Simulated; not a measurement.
# Glassy 70SiO2-12CaO-18Li2O (mol %) (95 atoms): where an added charge goes, part 2 of 4

Does an extra electron or hole in glassy 70SiO2-12CaO-18Li2O (mol %) (95 atoms) stay spread out, or do the atoms trap it?

Kohn-Sham DFT, r2SCAN, PAW (set soft_2), plane waves.

The cell: 23 Si, 4 Ca, 12 Li and 56 O. The quench rate of 50 K/ps far exceeds what a furnace or splat quench reaches. The network of bonds at the start is that of the classical potential that made the cell. Sampling is at Γ alone, for a cell whose shortest periodic width is 11 Å.

So far. Step 2 (Single point at the start): The r.m.s. force at the start is 0.87 eV/Å. Step 3 (Relaxation): The relaxation converged after 16 steps, 4.18 eV below its start, with a largest force component of 0.049 eV/Å.

### Step 4. Single point at the relaxed geometry

One more single point at the end of the walk gives the fuller output and checks the residual forces.

input.yaml reads:

```yaml
crystal:
  lattice:
    - [10.69286, 0.0, 0.0]
    - [0.0, 10.69286, 0.0]
    - [0.0, 0.0, 10.69286]
  atoms:
    - { symbol: Si, position: [0.45656, 0.28124, 0.75897] }
    - { symbol: Si, position: [0.67736, 0.11202, 0.87775] }
    - { symbol: Si, position: [0.23166, 0.13469, 0.11161] }
    - { symbol: Si, position: [0.67799, 0.2708, 0.29173] }
    - { symbol: Si, position: [0.40117, 0.8335, 0.79939] }
    - { symbol: Si, position: [0.43462, 0.33332, 0.18633] }
    [... 83 atom lines left out ...]
    - { symbol: O, position: [0.52462, 0.80054, 0.38722] }
    - { symbol: O, position: [0.74118, 0.58961, 0.06621] }
    - { symbol: O, position: [0.63484, 0.03972, 0.99976] }
    - { symbol: O, position: [0.69854, 0.66837, 0.80317] }
    - { symbol: O, position: [0.22007, 0.41729, 0.52789] }
    - { symbol: O, position: [0.06826, 0.3352, 0.83244] }
kpoints:
  mp_grid: { grid: [1, 1, 1] }
hamiltonian:
  xc: r2scan
scf:
  occupations: { method: fixed }
output:
  forces: true
  stress: true
  populations: intrinsic
  dos:
    method: { smearing: { sigma: 0.08 } }
    de: 0.1
    projected: { site_lists: { Ca: [Ca], Li: [Li], O: [O], Si: [Si] } }
  eigenvalues: true
  write_density: true
  write_potential: true
  volumetric_format: npy
  elf: true
```

Started as:

```console
dft run input.yaml --threads 4 --pin off --max-ram 8192MiB --backend cpu --events-out ev --progress --plain --runs-dir out
```

Numbers of over 12 decimals in the logs are rounded to 6 here.

The program printed:

```text
[...]
Crystal: 95 atoms, lattice volume = 1222.592 Å³
Basis set: ecut = 500 eV, 31103 PW (Γ), exchange–correlation on 320×320×320 points (64 copies of the dense FFT grid, shifted against one another)
Bands: 347, of which v1, the nominal top of the filled ones, is band 252 counted from 1 (251 counted from 0)
Symmetry: 1 space group operations
[...]
k-points: 1
[...]
SCF iter   1: F=—  HF=-56410.043714 eV  |F-HF|=—  |Δ(HF+E_count)|=         —  Δρ=7.52e-3  dr2=7.54e-1  dr2_τ=6.51e0  ethr=1.77e-3  ⟨swp⟩=4.0  Hψ=1342  notcnv=0  defer=93
[...]
SCF iter   9: F=-56412.536862 eV  HF=-56412.536862 eV  |F-HF|=1.59e-8  |Δ(HF+E_count)|=   5.05e-8  Δρ=1.56e-6  dr2=3.23e-8  dr2_τ=3.18e-9  ethr=1.98e-11  ⟨swp⟩=21.0  Hψ=3647  notcnv=0
SCF 1 converged in 9 iterations: F = -56412.536862 eV  dr2 = 3.23e-8
[...]
WARN: The input density's exchange-correlation potential varies sharply where the density is thin. Do not read a vacuum level from v_tot or v_xc, or from such a field of the output density. On a cell that repeats whose density bears no net charge and no dipole along the vacuum's axis use v_es (v_loc + v_h of the components); [...]
SCF converged after 9 iterations
Free energy (F): -56412.536862 eV
[...]
Internal energy: -56412.536862 eV  (E = F + TS)
E sigma→0 (E₀):  -56412.536862 eV
Fermi energy:    2.804342 eV
[...]
--- Forces (eV/Å), atoms counted from 1 ---
  atom   1  Si     0.02776577    -0.01677621    -0.00800794
  atom   2  Si     0.04854142     0.02666593     0.00380087
  atom   3  Si    -0.00330047     0.01403010    -0.00630543
  atom   4  Si    -0.00609984     0.00390845     0.01243396
  atom   5  Si    -0.00925850    -0.03271206    -0.00341899
  atom   6  Si    -0.03375594     0.00555349     0.03094863
  atom   7  Si     0.02729579    -0.01558346    -0.03091613
  atom   8  Si    -0.00092806    -0.02763983     0.00048966
  atom   9  Si     0.01754318    -0.01601776     0.00705457
  atom  10  Si     0.00546339     0.00689640    -0.00666697
  atom  11  Si    -0.00660460    -0.00851865     0.01819368
  atom  12  Si     0.01455173     0.00319820     0.01365129
  atom  13  Si    -0.04373376     0.00019326    -0.00818925
  atom  14  Si    -0.00693818    -0.00181307    -0.02531499
[...]
atom  94  O     -0.00527848    -0.00323605    -0.00850889
  atom  95  O      0.00106334     0.00999570     0.00610725
  max |Σ_I F_I| component: 8.42e-5 eV/Å
--- Stress (GPa, compression-positive) ---
       -1.925235       0.274736      -0.507827
        0.274739      -2.946865       0.061719
       -0.507828       0.061724      -2.326618
  P = ⅓ Tr σ = -2.3996 GPa (-23.996 kbar)
--- Band table (eV) ---
[...]
--- intrinsic populations: 95 sites ---
  site symbol       q [e]
     0     Si      2.2204
     1     Si      2.3317
     2     Si      2.2814
[...]
94      O      7.1753
  spilling = 0.000000 (of n_electrons = 504.000000)
```

Elapsed: 25 s, on 4 threads of AMD EPYC 9R14 (Zen 4), shared host; peak memory 3.4 GiB; 94 s of CPU time.

The program notes that the exchange-correlation potential is rough where the density is thin.

Read from the output:

| Quantity | Value |
| --- | --- |
| free energy | -56412.5369 eV |
| free energy per atom | -593.8162 eV/atom |
| SCF cycles | 9 |
| pressure | -2.4 GPa |
| r.m.s. force component | 0.0138 eV/Å |
| longest force | 0.05551 eV/Å |
| Fermi energy | 2.804 eV |
| gap (highest filled to lowest empty level) | 4.924 eV |

Intrinsic-atomic-orbital charges by element and coordination:

```csv
element,coordination,atoms,mean charge (e),spread,least,most
Ca,all,4,1.78,0.0106,1.76,1.79
Ca,5,3,1.78,0.0046,1.78,1.79
Ca,6,1,1.76,0,1.76,1.76
Li,all,12,0.802,0.0163,0.771,0.829
Li,2,1,0.814,0,0.814,0.814
Li,3,9,0.802,0.0177,0.771,0.829
Li,4,2,0.796,0.0084,0.788,0.805
O,all,56,-1.02,0.108,-1.20,-0.912
O,2,26,-0.937,0.0432,-1.15,-0.912
O,3,23,-1.07,0.102,-1.20,-0.940
O,4,5,-1.14,0.0549,-1.19,-1.04
O,5,2,-1.17,4.0e-4,-1.17,-1.17
Si,all,23,1.75,0.0425,1.67,1.83
Si,4,22,1.75,0.0433,1.67,1.83
Si,5,1,1.76,0,1.76,1.76
```

Density of states as counts of states in windows of 1 eV (from the Fermi level), total and the larger projections:

```
from (eV)  to (eV)  total   O p  Si p
      -10       -9    6.1   4.1   0.2
       -9       -8   13.9   9.5   1.0
       -8       -7   15.4  11.1   1.8
       -7       -6   21.6  16.5   3.8
       -6       -5   17.1  13.3   3.0
       -5       -4   34.3  27.7   3.5
       -4       -3   53.6  46.2   3.4
       -3       -2   61.8  57.0   1.8
       -2       -1   62.7  59.2   1.4
       -1        0   47.5  45.5   0.7
        0        1    2.1   2.0   0.1
        1        4    0.0   0.0   0.0
        4        5    1.5   0.0   0.0
```

The curve was stored every 0.100 eV, coarse against its broadening of 0.08 eV, so these counts are rough.

With fixed occupations the program's Fermi level is the highest filled level; weight inside the gap is the broadening of levels at its edges.

Between -26 and -10 eV lie 136 more states.

The stored curve holds about 472 of the 504 electrons; the rest, give or take the few that broadening carries across the Fermi level, lie in deeper levels below its range.

The levels nearest the highest filled one (over half full), pooled over k-points and spins:

```csv
level less the highest filled one (eV),occupation
-0.269,2
-0.245,2
-0.220,2
-0.114,2
-0.0829,2
0,2
4.92,0
6.21,0
6.40,0
6.51,0
6.69,0
6.73,0
```

ELF in the ac plane at fractional y = 0.342, with atoms of Si and Li and O within 0.2 Å of it. It is the smooth field of the valence electrons, not physical close to the nuclei.

Ten even steps from '_' (0.02 × 1e-1) to '@' (9.71 × 1e-1), each cell a mean:
```
......____________________::==++==..______::..______________
==++++==--..____________....__________....________________..
##%%######==..______..--====--..______..::..______________==
%%**==##%%++..______..++####**::________..__....________..++
%%##**%%##==________..==##%%##--..________::%%@@--______..++
**##%%##--....________::++++==::..________..++++::________::
::====::::%%@@--________..::::==--..____..::::::::..________
________::@@%%::________::++######++..__--**######==..______
....__________....______==##%%##%%##--..==##%%%%##++..______
++==::__..--++++==::____==##%%%%%%##--..--**######==..__..==
##**==..::**####**==____::**####**--......::------..____--**
##**++::--######++--______..::::....==**++--..________..==**
==++==....==**++--..____________..++%%######++..________::==
....::::....::::..______________--##%%==++%%##--____________
::==**##**--..________..::::____::**%%######++::____________
**%%%%%%%%**::______::==++==::____::++##**==::____________::
##%%##**%%**::______--++**++::______....::----::..________--
**##%%%%%%++..______::++**++--..::::..::**%%##**--________::
::==++++==..____....::::::::..::--::..--%%%%%%%%**::________
______________--++++==::....__....____--##%%%%%%**--________
::::..______..++####**==..--++++--..__..++######++::______::
****++--____..++####++::::##%%%%##++..__....::::::______::==
****++--..____::++==::__--##%%%%%%##--__--##++__________::==
----::..________....____::**%%%%##++..__**@@%%..__________::
```
Columns run along a (10.7 Å), rows up along c (10.7 Å). Atoms in or near the plane, at fractional coordinates: Si at (0.43, 0.19), Li at (0.19, 0.70), Li at (0.71, 0.02), Li at (0.76, 0.79), O at (0.65, 0.43), O at (0.07, 0.83).

Valence density in the ac plane at fractional y = 0.342, with atoms of Si and Li and O within 0.2 Å of it. It is the smooth field of the valence electrons, not physical close to the nuclei.

Ten steps, logarithmic in the rise over the least value, from '_' (0.0 e/Å³) to '@' (6.5 e/Å³), each cell a mean:
```
..::::..________________..::------::....--++==..__________..
--====--::______________....::::........::..........____....
++####**==..________..::------::......::::................--
**@@@@%%++::..______::--++++==--::........::====::........--
**%%@@%%++::..____..::==++**++--::....__..==%%@@++..____..--
==++**++--====......::--==++==--::..______--####==______..::
..::::::++@@%%==......::----====--::..__..::----::..______..
______..==%%%%==..____..::==++**++--::..::==++++--::..______
......__..::::....____..::++##%%##++--::--==****==::..______
::::::..::------::..__..::++##%%##++--::--==++==--::______..
--==------==++==--::____..--++++++------------::....____..::
======--==++++++--::______..::::::--==++==--::..________..::
----------==++==--..__________..::==##%%%%**--..________..::
..::----::----::....____________::++%%@@@@##==..__________..
::==++++++--::....____......____::==##%%%%**--..____________
--**%%%%**==::..____..::::::......::==++++==::..__________..
==##@@@@##==::____..::--====--::::::::----==--::..________..
--++####++--..____..::========--::::::--++****==::..______..
..------::..__....::--------------::::==**####**--..________
..........__..::--====--::..::----::::--++####**--..________
..::....____..::==++====--==++++--::..::--++++==::________..
::--::..____..::--====----++####**--....::--::....________..
----::..______....::::::--++##%%**==::..++%%**::__________..
::::::..______________..::==****++--....##@@%%--__________..
```
Columns run along a (10.7 Å), rows up along c (10.7 Å). Atoms in or near the plane, at fractional coordinates: Si at (0.43, 0.19), Li at (0.19, 0.70), Li at (0.71, 0.02), Li at (0.76, 0.79), O at (0.65, 0.43), O at (0.07, 0.83).

Between filled and empty levels lie 4.92 eV (at Γ alone); a semilocal functional tends to put such gaps too low. In a disordered cell it changes from sample to sample, and tail or defect levels can set it. Mean intrinsic-atomic-orbital charges: Ca +1.78, Li +0.80, O -1.02, Si +1.75 e.

### Step 5. An extra electron, atoms held

The electron count changes by one with the atoms held: a vertical process, on a uniform background, with spin and a narrow Fermi–Dirac smearing. Its energy against the neutral cell hangs on the program's zero of potential.

input.yaml reads:

```yaml
crystal:
  lattice:
    - [10.69286, 0.0, 0.0]
    - [0.0, 10.69286, 0.0]
    - [0.0, 0.0, 10.69286]
  atoms:
    [... the 95 atom lines of step 4 ...]
total_charge: -1
kpoints:
  mp_grid: { grid: [1, 1, 1] }
hamiltonian:
  xc: r2scan
scf:
  occupations: { method: fermi_dirac, width: 0.01 }
  lower_state_search: "off"
output:
  forces: true
  stress: true
  populations: true
  dos:
    method: { smearing: { sigma: 0.08 } }
    de: 0.1
    projected: { site_lists: { Ca: [Ca], Li: [Li], O: [O], Si: [Si] } }
  eigenvalues: true
  write_density: true
  write_potential: true
  volumetric_format: npy
magnetization:
  spin_polarized: true
  initial_magnetization: 1
```

The program printed:

```text
[...]
Crystal: 95 atoms, lattice volume = 1222.592 Å³
Basis set: ecut = 500 eV, 31103 PW (Γ), exchange–correlation on 320×320×320 points (64 copies of the dense FFT grid, shifted against one another)
Bands: 348, of which v1, the nominal top of the filled ones, is band 253 counted from 1 (252 counted from 0)
Symmetry: 1 space group operations
[...]
k-points: 1
[...]
Starting moments: Σ|m| = 1 μB on 95 of 95 sites
[...]
SCF iter   1: F=-56320.793237 eV  HF=-56451.449708 eV  |F-HF|=1.31e2  |Δ(HF+E_count)|=         —  Δρ=5.20e-2 (↑5.20e-2 ↓5.07e-2)  dr2=1.85e2  dr2_τ=4.15e0  dr2_m=3.03e-1  M=1.000 μB ∫|m|=1.056 μB  β_m=1.00  ethr=3.10e-3  ⟨swp⟩=9.0  Hψ=3440  notcnv=0  defer=154
[...]
spin=Collinear: Resta preconditioning applied to the charge; magnetization (m = ρ↑ − ρ↓) channel mixes plain (no charge-response kernel on spin).
SCF iter   2: F=-56375.978997 eV  HF=-56416.453509 eV  |F-HF|=4.05e1  |Δ(HF+E_count)|=         —  Δρ=2.83e-2 (↑2.83e-2 ↓2.83e-2)  dr2=6.78e1  dr2_τ=4.44e-1  dr2_m=7.44e-2  M=0.930 μB ∫|m|=0.988 μB  β_m=0.30  ethr=3.10e-3  ⟨swp⟩=3.0  Hψ=1331  notcnv=0  defer=172
[...]
SCF iter   8: F=-56404.880756 eV  HF=-56404.869351 eV  |F-HF|=1.14e-2  |Δ(HF+E_count)|=   1.22e-2  Δρ=8.42e-4 (↑8.15e-4 ↓8.42e-4)  dr2=8.24e-3  dr2_τ=1.83e-4  dr2_m=5.49e-3  M=0.970 μB ∫|m|=1.006 μB  β_m=1.20  ethr=4.22e-6  ⟨swp⟩=4.5  Hψ=1180  notcnv=0  defer=176
[...]
spin-set hold released at iteration 8 (site moments contracting): the magnetisation degrees of freedom join the quasi-Newton model from the next iteration; the mixer history was flushed
SCF iter   9: F=-56404.883290 eV  HF=-56404.881247 eV  |F-HF|=2.04e-3  |Δ(HF+E_count)|=   1.19e-2  Δρ=3.48e-4 (↑3.48e-4 ↓3.24e-4)  dr2=5.03e-3  dr2_τ=6.58e-5  dr2_m=1.85e-4  M=0.990 μB ∫|m|=1.034 μB  β_m=1.20  ethr=1.63e-6  ⟨swp⟩=5.0  Hψ=1271  notcnv=0  defer=176  κ⁻¹=1.0e0(r=1)
[...]
SCF iter  18: F=-56404.884505 eV  HF=-56404.884505 eV  |F-HF|=5.65e-9  |Δ(HF+E_count)|=   1.92e-7  Δρ=9.66e-7 (↑9.66e-7 ↓8.98e-7)  dr2=5.77e-8  dr2_τ=4.66e-10  dr2_m=4.91e-10  M=0.993 μB ∫|m|=1.038 μB  ethr=1.98e-11  ⟨swp⟩=23.0  Hψ=6497  notcnv=0
SCF 1 converged in 18 iterations: F = -56404.884505 eV  dr2 = 5.77e-8
[...]
this state was not tested for a lower state beside it, because the mixer in use, unlike msr1, does not test its closes by its own steps (another_mixer; see scf.mixing.algorithm and scf.lower_state_search)
SCF converged after 18 iterations
Magnetization: 0.9929 μB (252.9965 up, 252.0035 down)
Absolute magnetization: 1.0394 μB (∫|ρ↑−ρ↓|, with the PAW one-centre terms)
[...]
Per-site moments (μB) at R_I (Å): [(0.000851886, 0.659394), (0.000676615, 0.653063), (0.0014618, 0.657171), (0.00112407, 0.659814), (0.000881385, 0.656850), [...]
Free energy (F): -56404.884505 eV
[...]
Internal energy: -56404.884037 eV  (E = F + TS)
E sigma→0 (E₀):  -56404.884271 eV
Entropy (-TS):   -0.000469 eV (-0.005 meV/atom)
Fermi energy:    7.630854 eV
[...]
--- Forces (eV/Å), atoms counted from 1 ---
  atom   1  Si    -0.01316516    -0.07650989    -0.07625140
  atom   2  Si     0.06997038    -0.00142735    -0.00685781
  atom   3  Si    -0.02911515    -0.02066151    -0.00955094
  atom   4  Si     0.10833257     0.01426306     0.00606146
  atom   5  Si    -0.04998696     0.01388562    -0.05875750
  atom   6  Si    -0.06041226    -0.04058656     0.09517916
  atom   7  Si     0.00811808    -0.00241908    -0.06749489
  atom   8  Si     0.03799599     0.00822588     0.00390870
  atom   9  Si     0.07308488    -0.01402916    -0.02712824
  atom  10  Si    -0.07871519    -0.00400850     0.08370484
  atom  11  Si     0.06415298    -0.06663122    -0.14140882
  atom  12  Si    -0.06082277     0.04554014     0.01043871
  atom  13  Si     0.09114396     0.05324254     0.22258609
  atom  14  Si    -0.07748012    -0.00640319    -0.20401032
[...]
atom  94  O      0.07547694    -0.01593903     0.01770085
  atom  95  O      0.00919867    -0.00150868     0.00273425
  max |Σ_I F_I| component: 1.03e-4 eV/Å
--- Stress (GPa, compression-positive) ---
       -1.851016       0.250328      -0.500921
        0.250331      -2.881680       0.085294
       -0.500921       0.085299      -2.213793
  P = ⅓ Tr σ = -2.3155 GPa (-23.155 kbar)
--- Band table (eV) ---
[...]
--- Löwdin populations: 95 sites ---
  site symbol       q [e]    m [muB]
     0     Si      2.2100     0.0051
     1     Si      2.3208     0.0022
     2     Si      2.2734     0.0087
[...]
94      O      7.0441     0.0026
  spilling = 0.013069 (of n_electrons = 505.000000)
```

Wall time 88 s (4 threads); peak memory 4.7 GiB.

The program notes that the stability of the SCF solution was not settled.

An extra electron, atoms held: the energy stands 7.65 eV above that of the reference, with a moment of 0.99 μB.

The levels nearest the highest filled one (over half full), pooled over k-points and spins:

```
level less the highest filled one (eV)  occupation
                                 -4.90           1
                                 -4.85           1
                                 -4.84           1
                                     0       0.996
                                 0.113       0.004
                                  1.18           0
                                  1.39           0
                                  1.52           0
```

Spin density in the ac plane at fractional y = 0.342, with atoms of Si and Li and O within 0.2 Å of it.

Ten even steps from '0' (-0.39 × 1e-3 e/Å³) to '9' (8.52 × 1e-3 e/Å³), each cell a mean:
```
111111111111000000000000111111
100011111111001111100000011111
011000111100000111100000000110
035100111100000111100000000100
000000011100000111100000011110
000000001111000111110000011111
111001101111110011110000011222
211101101122100000010000011222
111100011111100100010000011221
100000001111000000110000011111
000000000111100000110000111110
000000000111110000000001111110
000100011111111110012001122111
101111221111111100049201222111
000002221111111100024101222111
013101111110000000000011221111
014200011110000001110011111111
000000001111100001110000011111
110000000111100100100110011111
111111000011000100000000011121
100111000000000000000000111111
000011100000000000000011122111
000011100000001100000101122111
100111111100000000000111111111
```
Columns run along a (10.7 Å), rows up along c (10.7 Å). Atoms in or near the plane, at fractional coordinates: Si at (0.43, 0.19), Li at (0.19, 0.70), Li at (0.71, 0.02), Li at (0.76, 0.79), O at (0.65, 0.43), O at (0.07, 0.83).

(Continued in part 3 of 4.)

[Logs are printed without paths, hosts, clocks, repeated set-up lines and the standing remarks that a program may print on its own settings, such as how far it seeks lower states.]

[Hosts, paths, dates, database ids (printed as entryN), source tags and the programs' standing remarks are cut or masked in the printed files.]
